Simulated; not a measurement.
# What a defect does to tunnelling through Ag/AlN/Ag, part 5 of 6

The clean Ag/AlN/Ag junction against two with a defect, one in every cell. Both electrodes are Ag fcc(001) sqrt2 x sqrt2; the barrier is AlN rock salt(001) sqrt2 x sqrt2 (non-polar). In the first transport cell, after relaxation, the nearest pair of electrode and barrier is Ag–N at 2.57 Å, along the normal, at the lower face and Ag–N at 2.57 Å, along the normal, at the upper one. The defect repeats every 4.2 Å in its plane, so the defects form a dense ordered sheet. All share a net of side 4.15 Å, which strains the lower electrode by +0.0 % and the barrier by +2.0 %, against typed lattice constants near PBE's. The first steps treat the bulk electrodes alone.

PBE DFT, plane waves, PAW files (the session's first sound run).

So far, transmission at the Fermi level (a spin, zone mean): step 4 (transmission over a wide range of energy, 48 atoms, inserted clean, spin none) 0.00377; step 5 (conductance on a fine mesh, 48 atoms, inserted clean, spin none) 0.00429; step 7 (transmission over a wide range of energy, inserted N vacancy in the middle, gap …) 0.0425.

### 8. Conductance on a fine mesh, inserted N vacancy in the middle, gap between the electrodes 11.29 Å

Level of this step: PBE DFT, plane waves, PAW files; ballistic transmission by layer matching between semi-infinite leads.

The conductance of the changed junction, on the mesh and energies of the first conductance run.

Contents of input.yaml:

```yaml
crystal:
  lattice:
    - [4.15, 0.0, 0.0]
    - [0.0, 4.15, 0.0]
    - [0.0, 0.0, 54.2550855575]
  atoms:
    - { symbol: Ag, position: [0.5, 0.0, 0.1290201633] }
    - { symbol: Ag, position: [0.0, 0.5, 0.1290201633] }
    - { symbol: Ag, position: [0.0, 0.0, 0.1672227679] }
    - { symbol: Ag, position: [0.5, 0.5, 0.1672227679] }
    - { symbol: Ag, position: [0.5, 0.0, 0.2054253725] }
    - { symbol: Ag, position: [0.0, 0.5, 0.2054253725] }
    - { symbol: Ag, position: [0.0, 0.0, 0.243627977] }
    - { symbol: Ag, position: [0.5, 0.5, 0.243627977] }
    - { symbol: Ag, position: [0.5, 0.0, 0.2818305816] }
    - { symbol: Ag, position: [0.0, 0.5, 0.2818305816] }
    - { symbol: Ag, position: [0.0, 0.0, 0.3200331862] }
    - { symbol: Ag, position: [0.5, 0.5, 0.3200331862] }
    - { symbol: Ag, position: [0.5, 0.0, 0.3582357907] }
    - { symbol: Ag, position: [0.0, 0.5, 0.3582357907] }
    - { symbol: Ag, position: [0.0, 0.0, 0.3956324102] }
    - { symbol: Ag, position: [0.5, 0.5, 0.395669796] }
    - { symbol: "N", position: [0.0, 0.0, 0.4441746605] }
    - { symbol: "N", position: [0.5, 0.5, 0.4440177923] }
    - { symbol: Al, position: [0.5, 0.0, 0.4428473198] }
    - { symbol: Al, position: [0.0, 0.5, 0.4428473198] }
    - { symbol: "N", position: [0.5, 0.0, 0.4813694308] }
    - { symbol: "N", position: [0.0, 0.5, 0.4813694308] }
    - { symbol: Al, position: [0.0, 0.0, 0.4805550138] }
    - { symbol: Al, position: [0.5, 0.5, 0.4805467266] }
    - { symbol: "N", position: [0.5, 0.5, 0.517565333] }
    - { symbol: Al, position: [0.5, 0.0, 0.5179763006] }
    - { symbol: Al, position: [0.0, 0.5, 0.5179763006] }
    - { symbol: "N", position: [0.5, 0.0, 0.5538224012] }
    - { symbol: "N", position: [0.0, 0.5, 0.5538224012] }
    - { symbol: Al, position: [0.0, 0.0, 0.5621620542] }
    - { symbol: Al, position: [0.5, 0.5, 0.5550525544] }
    - { symbol: Ag, position: [0.5, 0.0, 0.6038228294] }
    - { symbol: Ag, position: [0.0, 0.5, 0.6038228294] }
    - { symbol: Ag, position: [0.0, 0.0, 0.6417642093] }
    - { symbol: Ag, position: [0.5, 0.5, 0.6417642093] }
    - { symbol: Ag, position: [0.5, 0.0, 0.6799668138] }
    - { symbol: Ag, position: [0.0, 0.5, 0.6799668138] }
    - { symbol: Ag, position: [0.0, 0.0, 0.7181694184] }
    - { symbol: Ag, position: [0.5, 0.5, 0.7181694184] }
    - { symbol: Ag, position: [0.5, 0.0, 0.756372023] }
    - { symbol: Ag, position: [0.0, 0.5, 0.756372023] }
    - { symbol: Ag, position: [0.0, 0.0, 0.7945746275] }
    - { symbol: Ag, position: [0.5, 0.5, 0.7945746275] }
    - { symbol: Ag, position: [0.5, 0.0, 0.8327772321] }
    - { symbol: Ag, position: [0.0, 0.5, 0.8327772321] }
    - { symbol: Ag, position: [0.0, 0.0, 0.8709798367] }
    - { symbol: Ag, position: [0.5, 0.5, 0.8709798367] }
kpoints:
  mp_grid: { grid: [8, 8, 1] }
scf:
  occupations: { method: fermi_dirac, width: 0.1 }
  max_iter: 150
hamiltonian:
  xc: pbe
output:
  transmission:
    kmesh: [14, 14]
    e_range: [-0.26, 0.27]
    de: 0.0375
    leads: [[6, 8], [39, 41]]
```

Launch:

```sh
$ dft run input.yaml --threads 8 --pin off --max-ram 40960MiB --backend cuda --events-out ev --progress --plain --runs-dir out
```

Numbers of over 12 decimals in the logs are rounded to 6 here.

The log of the run:

```text
[...]
Crystal: 47 atoms, lattice volume = 934.408 Å³
Basis set: ecut = 420 eV, 18133 PW (Γ)
Bands: 401, of which v1, the nominal top of the filled ones, is band 334 counted from 1 (333 counted from 0)
Symmetry: 8 space group operations
[...]
k-points: 15 of 64
[...]
SCF iter   1: F=—  HF=-249895.415625 eV  |F-HF|=—  |Δ(HF+E_count)|=         —  Δρ=2.48e-3  dr2=1.45e0  ethr=1.77e-3  ⟨swp⟩=6.4  Hψ=23549  notcnv=0  defer=245
[...]
SCF iter   9: F=-249895.401342 eV  HF=-249895.401342 eV  |F-HF|=1.24e-8  |Δ(HF+E_count)|=   1.51e-9  Δρ=8.25e-7  dr2=1.98e-8  ethr=1.50e-11  ⟨swp⟩=13.5  Hψ=26628  notcnv=0
SCF 1 converged in 9 iterations: F = -249895.401342 eV  dr2 = 1.98e-8
[...]
transmission: 228 of 1368 steps passed
transmission: 462 of 1368 steps passed
[...]
transmission: 1368 of 1368 steps passed
SCF converged after 9 iterations
Free energy (F): -249895.401342 eV
[...]
Internal energy: -249895.018951 eV  (E = F + TS)
E sigma→0 (E₀):  -249895.210146 eV
Entropy (-TS):   -0.382391 eV (-8.136 meV/atom)
Fermi energy:    10.824504 eV
[...]
--- Transmission ---
  basis      : 145 plane waves across, 38 finite elements along
  points     : 36, standing for a mesh of 14 x 14
  on the GPU : 36 of these points
[...]
filled         : 3.3 meV under the level at which it is neutral
    channels       : 1.862245e0 a spin
[...]
slowest decay  : 0.2685 /Å at (0.5000, 0.5000)
[...]
filled         : 27.9 meV under the level at which it is neutral
    channels       : 1.903061e0 a spin
[...]
slowest decay  : 0.2635 /Å at (0.5000, 0.5000)
  junction   : crystal 0 to crystal 1, 13.56 to 39.30 Å
    transmission   : 4.341988e-2 a spin
[...]
resistance     : 5.0193e-2 Ω µm² beyond half of each lead's own
```

The job ended after 23 s (1 × NVIDIA GB200 with 8 threads of Arm Neoverse V2, shared host; peak memory 1.9 GiB; 2.2 min of CPU time).

Numbers from this step:

| Quantity | Value |
| --- | --- |
| transmission at the Fermi level (a spin, zone mean) | 0.04342 |
| channels of the lower lead | 1.862 |
| channels of the upper lead | 1.903 |
| junction conductance | 1.95e13 S/m² |
| error estimates by source, in the log's order | 0, 0, 16.5, 6.8, 4.4 % |
| resistance-area product beyond the leads | 0.05019 Ω um² |

One spin. Table of transmission, zone mean by energy, zero at the Fermi level:

| energy (eV) | transmission, zone mean |
| --- | --- |
| -0.260 | 0.0285 |
| -0.223 | 0.0300 |
| -0.185 | 0.0317 |
| -0.147 | 0.0336 |
| -0.110 | 0.0357 |
| -0.072 | 0.0382 |
| -0.035 | 0.0409 |
| 0.003 | 0.0434 |
| 0.040 | 0.0460 |
| 0.077 | 0.0485 |
| 0.115 | 0.0510 |
| 0.152 | 0.0536 |
| 0.190 | 0.0562 |
| 0.228 | 0.0589 |
| 0.265 | 0.0615 |

One spin. The open channels, zone mean by energy, zero at the Fermi level:

| energy (eV) | lower lead | upper lead |
| --- | --- | --- |
| -0.260 | 1.82 | 1.82 |
| -0.223 | 1.82 | 1.82 |
| -0.185 | 1.82 | 1.82 |
| -0.147 | 1.82 | 1.82 |
| -0.110 | 1.82 | 1.82 |
| -0.072 | 1.86 | 1.82 |
| -0.035 | 1.90 | 1.86 |
| 0.003 | 1.86 | 1.90 |
| 0.040 | 1.86 | 1.86 |
| 0.077 | 1.86 | 1.86 |
| 0.115 | 1.90 | 1.86 |
| 0.152 | 1.90 | 1.90 |
| 0.190 | 1.90 | 1.90 |
| 0.228 | 1.90 | 1.90 |
| 0.265 | 1.86 | 1.90 |

Transmission over k1 and k2. At 0.0025 eV from the Fermi level.

Ten even steps from '_' (0.000) to '@' (0.801):
```
____________________________
____________________________
____________________________
____________________________
____________......__________
__________..==**==..________
__________..**@@**..________
__________..==**==..________
____________......__________
____________________________
____________________________
____________________________
____________________________
____________________________
```
Columns: k1 (b1) from -0.5 to 0.429; rows upwards: k2 (b2) from -0.5 to 0.429.

G = 1.9e13 S/m² (1/G = 0.0514 Ω µm²), 10 times the clean junction. The largest error estimate is 16 %, from the mesh across the current. In the worse lead the potential repeats within 20 meV, which the program lets pass, though it still puts 6.8 % of error on the junction's conductance through them.

### 9. Relaxing the interfaces, 32 atoms, spin collinear, start atoms

This step: PBE DFT, plane waves, PAW files.

System of this step: Ag/AlN/Ag with C on N at the lower face. The cell holds 32 atoms: 16 Ag, 1 C, 7 N and 8 Al. Its edges and angles: a = 4.150 Å, b = 4.150 Å, c = 38.891 Å, α = 90.0°, β = 90.0°, γ = 90.0°. Vacuum lies along c.

The lattice around the defect needs a relaxation of its own. A short slab in vacuum serves: only the barrier and the layers next to it are taken over, and later cells can add or drop layers in the barrier's middle. The dipole correction removes the field that unlike faces would set up across the vacuum.

Contents of input.yaml:

```yaml
crystal:
  lattice:
    - [4.15, 0.0, 0.0]
    - [0.0, 4.15, 0.0]
    - [0.0, 0.0, 38.891]
  atoms:
    - { symbol: Ag, position: [0.5, 0.0, 0.205703119] }
    - { symbol: Ag, position: [0.0, 0.5, 0.205703119] }
    - { symbol: Ag, position: [0.0, 0.0, 0.2590573655] }
    - { symbol: Ag, position: [0.5, 0.5, 0.2590573655] }
    - { symbol: Ag, position: [0.5, 0.0, 0.3124116119] }
    - { symbol: Ag, position: [0.0, 0.5, 0.3124116119] }
    - { symbol: Ag, position: [0.0, 0.0, 0.3657658584] }
    - { symbol: Ag, position: [0.5, 0.5, 0.3657658584] }
    - { symbol: C, position: [0.0, 0.0, 0.422591345], spin: 1.0 }
    - { symbol: "N", position: [0.5, 0.5, 0.422591345] }
    - { symbol: Al, position: [0.5, 0.0, 0.422591345] }
    - { symbol: Al, position: [0.0, 0.5, 0.422591345] }
    - { symbol: "N", position: [0.5, 0.0, 0.474197115] }
    - { symbol: "N", position: [0.0, 0.5, 0.474197115] }
    - { symbol: Al, position: [0.0, 0.0, 0.474197115] }
    - { symbol: Al, position: [0.5, 0.5, 0.474197115] }
    - { symbol: "N", position: [0.0, 0.0, 0.525802885] }
    - { symbol: "N", position: [0.5, 0.5, 0.525802885] }
    - { symbol: Al, position: [0.5, 0.0, 0.525802885] }
    - { symbol: Al, position: [0.0, 0.5, 0.525802885] }
    - { symbol: "N", position: [0.5, 0.0, 0.577408655] }
    - { symbol: "N", position: [0.0, 0.5, 0.577408655] }
    - { symbol: Al, position: [0.0, 0.0, 0.577408655] }
    - { symbol: Al, position: [0.5, 0.5, 0.577408655] }
    - { symbol: Ag, position: [0.5, 0.0, 0.6342341416] }
    - { symbol: Ag, position: [0.0, 0.5, 0.6342341416] }
    - { symbol: Ag, position: [0.0, 0.0, 0.6875883881] }
    - { symbol: Ag, position: [0.5, 0.5, 0.6875883881] }
    - { symbol: Ag, position: [0.5, 0.0, 0.7409426345] }
    - { symbol: Ag, position: [0.0, 0.5, 0.7409426345] }
    - { symbol: Ag, position: [0.0, 0.0, 0.794296881] }
    - { symbol: Ag, position: [0.5, 0.5, 0.794296881] }
magnetization:
  spin_polarized: true
kpoints:
  mp_grid: { grid: [6, 6, 1] }
scf:
  occupations: { method: fermi_dirac, width: 0.1 }
  max_iter: 150
hamiltonian:
  xc: pbe
efield:
  axis: 3
  dipole_correction: true
relax:
  f_tol: 0.04
  max_steps: 60
output:
  forces: true
```

The log of the run:

```text
[...]
Crystal: 32 atoms, lattice volume = 669.800 Å³
Basis set: ecut = 420 eV, 13025 PW (Γ), exchange–correlation on 60×60×540 points (8 copies of the dense FFT grid, shifted against one another)
Bands: 221, of which v1, the nominal top of the filled ones, is band 184 counted from 1 (183 counted from 0)
Symmetry: 8 space group operations
k-points: 10 of 36
[...]
Starting moments: Σ|m| = 1 μB on 1 of 32 sites
[...]
- { symbol: N, position: [0, 0.0, 0.526009] }
    - { symbol: N, position: [0.5, 0.5, 0.526170] }
    - { symbol: Al, position: [0.5, 0.0, 0.525199] }
    - { symbol: Al, position: [0, 0.5, 0.525199] }
    - { symbol: N, position: [0.5, 0.0, 0.578502] }
    - { symbol: N, position: [0, 0.5, 0.578502] }
    - { symbol: Al, position: [0, 0.0, 0.576774] }
    - { symbol: Al, position: [0.5, 0.5, 0.576828] }
[...]
- { symbol: Ag, position: [0.5, 0.0, 0.749171] }
    - { symbol: Ag, position: [0, 0.5, 0.749171] }
    - { symbol: Ag, position: [0, 0.0, 0.801445] }
    - { symbol: Ag, position: [0.5, 0.5, 0.801444] }
[key lines of the parts left out:]
SCF converged after 8 iterations
```

The job ended after 11 s (1 × NVIDIA GB200 with 8 threads; peak memory 1.5 GiB).

The steps of the relaxation:

| step | energy less that of the first step (eV) | largest force component (eV/Å) |
| --- | --- | --- |
| 1 | 0.0000 | 1.9451 |
| 2 | -0.5950 | 0.8511 |
| 3 | -0.7657 | 0.3638 |
| 4 | -0.7376 | 0.8946 |
| 5 | -0.7869 | 0.1060 |
| 6 | -0.7902 | 0.0596 |
| 7 | -0.7908 | 0.0108 |

Relaxation step 4 was tried and not accepted.

The run keeps the 8 symmetry operations that it works with, so distortions that break them were not tested.

The atoms that moved most (Å):

| atom | dx | dy | dz | length |
| --- | --- | --- | --- | --- |
| Ag25 | 0.000 | 0.000 | 0.348 | 0.348 |
| Ag26 | 0.000 | 0.000 | 0.348 | 0.348 |
| Ag30 | 0.000 | 0.000 | 0.320 | 0.320 |
| Ag29 | 0.000 | 0.000 | 0.320 | 0.320 |
| Ag27 | 0.000 | 0.000 | 0.313 | 0.313 |
| Ag28 | 0.000 | 0.000 | 0.313 | 0.313 |
| Ag3 | 0.000 | 0.000 | -0.294 | 0.294 |
| Ag4 | 0.000 | 0.000 | -0.288 | 0.288 |

Final coordinates:

```cif
data_structure
_symmetry_space_group_name_H-M 'P 1'
_symmetry_Int_Tables_number 1
_cell_length_a 4.1500
_cell_length_b 4.1500
_cell_length_c 38.8910
_cell_angle_alpha 90.000
_cell_angle_beta 90.000
_cell_angle_gamma 90.000
_cell_volume 669.80
loop_
_atom_site_label
_atom_site_type_symbol
_atom_site_fract_x
_atom_site_fract_y
_atom_site_fract_z
_atom_site_occupancy
Ag1 Ag 0.50000 0.00000 0.19920 1
Ag2 Ag 0.00000 0.50000 0.19920 1
Ag3 Ag 0.00000 0.00000 0.25151 1
Ag4 Ag 0.50000 0.50000 0.25165 1
Ag5 Ag 0.50000 0.00000 0.30523 1
Ag6 Ag 0.00000 0.50000 0.30523 1
Ag7 Ag 0.00000 0.00000 0.35893 1
Ag8 Ag 0.50000 0.50000 0.35839 1
C9 C 0.00000 0.00000 0.41665 1
N10 N 0.50000 0.50000 0.42266 1
Al11 Al 0.50000 0.00000 0.42201 1
Al12 Al 0.00000 0.50000 0.42201 1
N13 N 0.50000 0.00000 0.47458 1
N14 N 0.00000 0.50000 0.47458 1
Al15 Al 0.00000 0.00000 0.47283 1
Al16 Al 0.50000 0.50000 0.47329 1
N17 N 0.00000 0.00000 0.52601 1
N18 N 0.50000 0.50000 0.52617 1
Al19 Al 0.50000 0.00000 0.52520 1
Al20 Al 0.00000 0.50000 0.52520 1
N21 N 0.50000 0.00000 0.57850 1
N22 N 0.00000 0.50000 0.57850 1
Al23 Al 0.00000 0.00000 0.57677 1
Al24 Al 0.50000 0.50000 0.57683 1
Ag25 Ag 0.50000 0.00000 0.64317 1
Ag26 Ag 0.00000 0.50000 0.64317 1
Ag27 Ag 0.00000 0.00000 0.69565 1
Ag28 Ag 0.50000 0.50000 0.69564 1
Ag29 Ag 0.50000 0.00000 0.74917 1
Ag30 Ag 0.00000 0.50000 0.74917 1
Ag31 Ag 0.00000 0.00000 0.80144 1
Ag32 Ag 0.50000 0.50000 0.80144 1
```

The largest force component on a free atom ends at 0.011 eV/Å. The work functions of the outer faces are 4.27 and 4.18 eV.

### 10. Transmission over a wide range of energy, inserted C on N at the lower face, gap between the electrodes 11.06 Å

This step: PBE DFT, plane waves, PAW files; ballistic transmission by layer matching between semi-infinite leads.

System of this step: Ag/AlN/Ag with C on N at the lower face. The cell holds 48 atoms: 32 Ag, 1 C, 7 N and 8 Al. Its edges and angles: a = 4.150 Å, b = 4.150 Å, c = 54.056 Å, α = 90.0°, β = 90.0°, γ = 90.0°. Regions: left electrode, 16 atoms (16 Ag); barrier, 16 atoms (1 C, 7 N and 8 Al); right electrode, 16 atoms (16 Ag). Vacuum lies along c.

A wide window again for the changed junction, to set beside the clean one.

Contents of input.yaml:

```yaml
crystal:
  lattice:
    - [4.15, 0.0, 0.0]
    - [0.0, 4.15, 0.0]
    - [0.0, 0.0, 54.0556890204]
  atoms:
    - { symbol: Ag, position: [0.5, 0.0, 0.1294960831] }
    - { symbol: Ag, position: [0.0, 0.5, 0.1294960831] }
    - { symbol: Ag, position: [0.0, 0.0, 0.1678396066] }
    - { symbol: Ag, position: [0.5, 0.5, 0.1678396066] }
    - { symbol: Ag, position: [0.5, 0.0, 0.20618313] }
    - { symbol: Ag, position: [0.0, 0.5, 0.20618313] }
    - { symbol: Ag, position: [0.0, 0.0, 0.2445266535] }
    - { symbol: Ag, position: [0.5, 0.5, 0.2445266535] }
    - { symbol: Ag, position: [0.5, 0.0, 0.2828701769] }
    - { symbol: Ag, position: [0.0, 0.5, 0.2828701769] }
    - { symbol: Ag, position: [0.0, 0.0, 0.3212137004] }
    - { symbol: Ag, position: [0.5, 0.5, 0.3212137004] }
    - { symbol: Ag, position: [0.5, 0.0, 0.3595572238] }
    - { symbol: Ag, position: [0.0, 0.5, 0.3595572238] }
    - { symbol: Ag, position: [0.0, 0.0, 0.3981901395] }
    - { symbol: Ag, position: [0.5, 0.5, 0.3978012824] }
    - { symbol: C, position: [0.0, 0.0, 0.43971524], spin: 1.0 }
    - { symbol: "N", position: [0.5, 0.5, 0.4440439488] }
    - { symbol: Al, position: [0.5, 0.0, 0.4435724033] }
    - { symbol: Al, position: [0.0, 0.5, 0.4435724033] }
    - { symbol: "N", position: [0.5, 0.0, 0.4813929097] }
    - { symbol: "N", position: [0.0, 0.5, 0.4813929097] }
    - { symbol: Al, position: [0.0, 0.0, 0.4801370258] }
    - { symbol: Al, position: [0.5, 0.5, 0.4804641701] }
    - { symbol: "N", position: [0.0, 0.0, 0.5183963232] }
    - { symbol: "N", position: [0.5, 0.5, 0.5185120128] }
    - { symbol: Al, position: [0.5, 0.0, 0.5178133682] }
    - { symbol: Al, position: [0.0, 0.5, 0.5178133682] }
    - { symbol: "N", position: [0.5, 0.0, 0.5561632888] }
    - { symbol: "N", position: [0.0, 0.5, 0.5561632888] }
    - { symbol: Al, position: [0.0, 0.0, 0.5549195782] }
    - { symbol: Al, position: [0.5, 0.5, 0.5549584082] }
    - { symbol: Ag, position: [0.5, 0.0, 0.6026922723] }
    - { symbol: Ag, position: [0.0, 0.5, 0.6026922723] }
    - { symbol: Ag, position: [0.0, 0.0, 0.6404427762] }
    - { symbol: Ag, position: [0.5, 0.5, 0.6404427762] }
    - { symbol: Ag, position: [0.5, 0.0, 0.6787862996] }
    - { symbol: Ag, position: [0.0, 0.5, 0.6787862996] }
    - { symbol: Ag, position: [0.0, 0.0, 0.7171298231] }
    - { symbol: Ag, position: [0.5, 0.5, 0.7171298231] }
    - { symbol: Ag, position: [0.5, 0.0, 0.7554733465] }
    - { symbol: Ag, position: [0.0, 0.5, 0.7554733465] }
    - { symbol: Ag, position: [0.0, 0.0, 0.79381687] }
    - { symbol: Ag, position: [0.5, 0.5, 0.79381687] }
    - { symbol: Ag, position: [0.5, 0.0, 0.8321603934] }
    - { symbol: Ag, position: [0.0, 0.5, 0.8321603934] }
    - { symbol: Ag, position: [0.0, 0.0, 0.8705039169] }
    - { symbol: Ag, position: [0.5, 0.5, 0.8705039169] }
magnetization:
  spin_polarized: true
kpoints:
  mp_grid: { grid: [8, 8, 1] }
scf:
  occupations: { method: fermi_dirac, width: 0.1 }
  max_iter: 150
hamiltonian:
  xc: pbe
output:
  transmission:
    kmesh: [8, 8]
    e_range: [-2.1, 2.1]
    de: 0.07
    leads: [[6, 8], [40, 42]]
  dos: { projected: true, e_range: [-6, 5], de: 0.05 }
  write_potential: true
  write_density: true
  volumetric_format: npy
```

The log of the run:

```text
[...]
Crystal: 48 atoms, lattice volume = 930.974 Å³
Basis set: ecut = 420 eV, 18093 PW (Γ)
Bands: 404, of which v1, the nominal top of the filled ones, is band 336 counted from 1 (335 counted from 0)
Symmetry: 8 space group operations
[...]
k-points: 15 of 64
[...]
Starting moments: Σ|m| = 1 μB on 1 of 48 sites
[...]
--- Transmission ---
  basis      : 145 plane waves across, 38 finite elements along
  points     : 15, standing for a mesh of 8 x 8
  on the GPU : 15 up, 15 down of these points
[...]
channels       : 1.828125e0 up, 1.828125e0 down
[...]
slowest decay  : 0.2686 /Å at (0.5000, 0.5000)
[...]
channels       : 1.828125e0 up, 1.828125e0 down
[...]
slowest decay  : 0.2732 /Å at (0.5000, 0.5000)
  junction   : crystal 0 to crystal 1, 13.56 to 39.10 Å
    transmission   : 5.074863e-3 up, 5.074939e-3 down
[...]
[key lines of the parts left out:]
SCF converged after 16 iterations
```

It took 45 s on 1 × NVIDIA GB200 with 8 threads; peak memory 6.3 GiB; 4.9 min of CPU time.

At the Fermi level the transmission is 0.0051 (up) and 0.0051 (down), as a zone mean for one spin on this coarse mesh. At the Fermi level the layers of this cell's barrier hold from 0.013 to 0.098 states an eV and atom. In the worse lead the potential repeats within 17 meV, which the program lets pass.

(Continued in part 6 of 6.)

[Logs are printed without paths, hosts, clocks, repeated set-up lines and the standing remarks that a program may print on its own settings, such as how far it seeks lower states.]

[Hosts, paths, dates, database ids (printed as entryN), source tags and the programs' standing remarks are cut or masked in the printed files.]
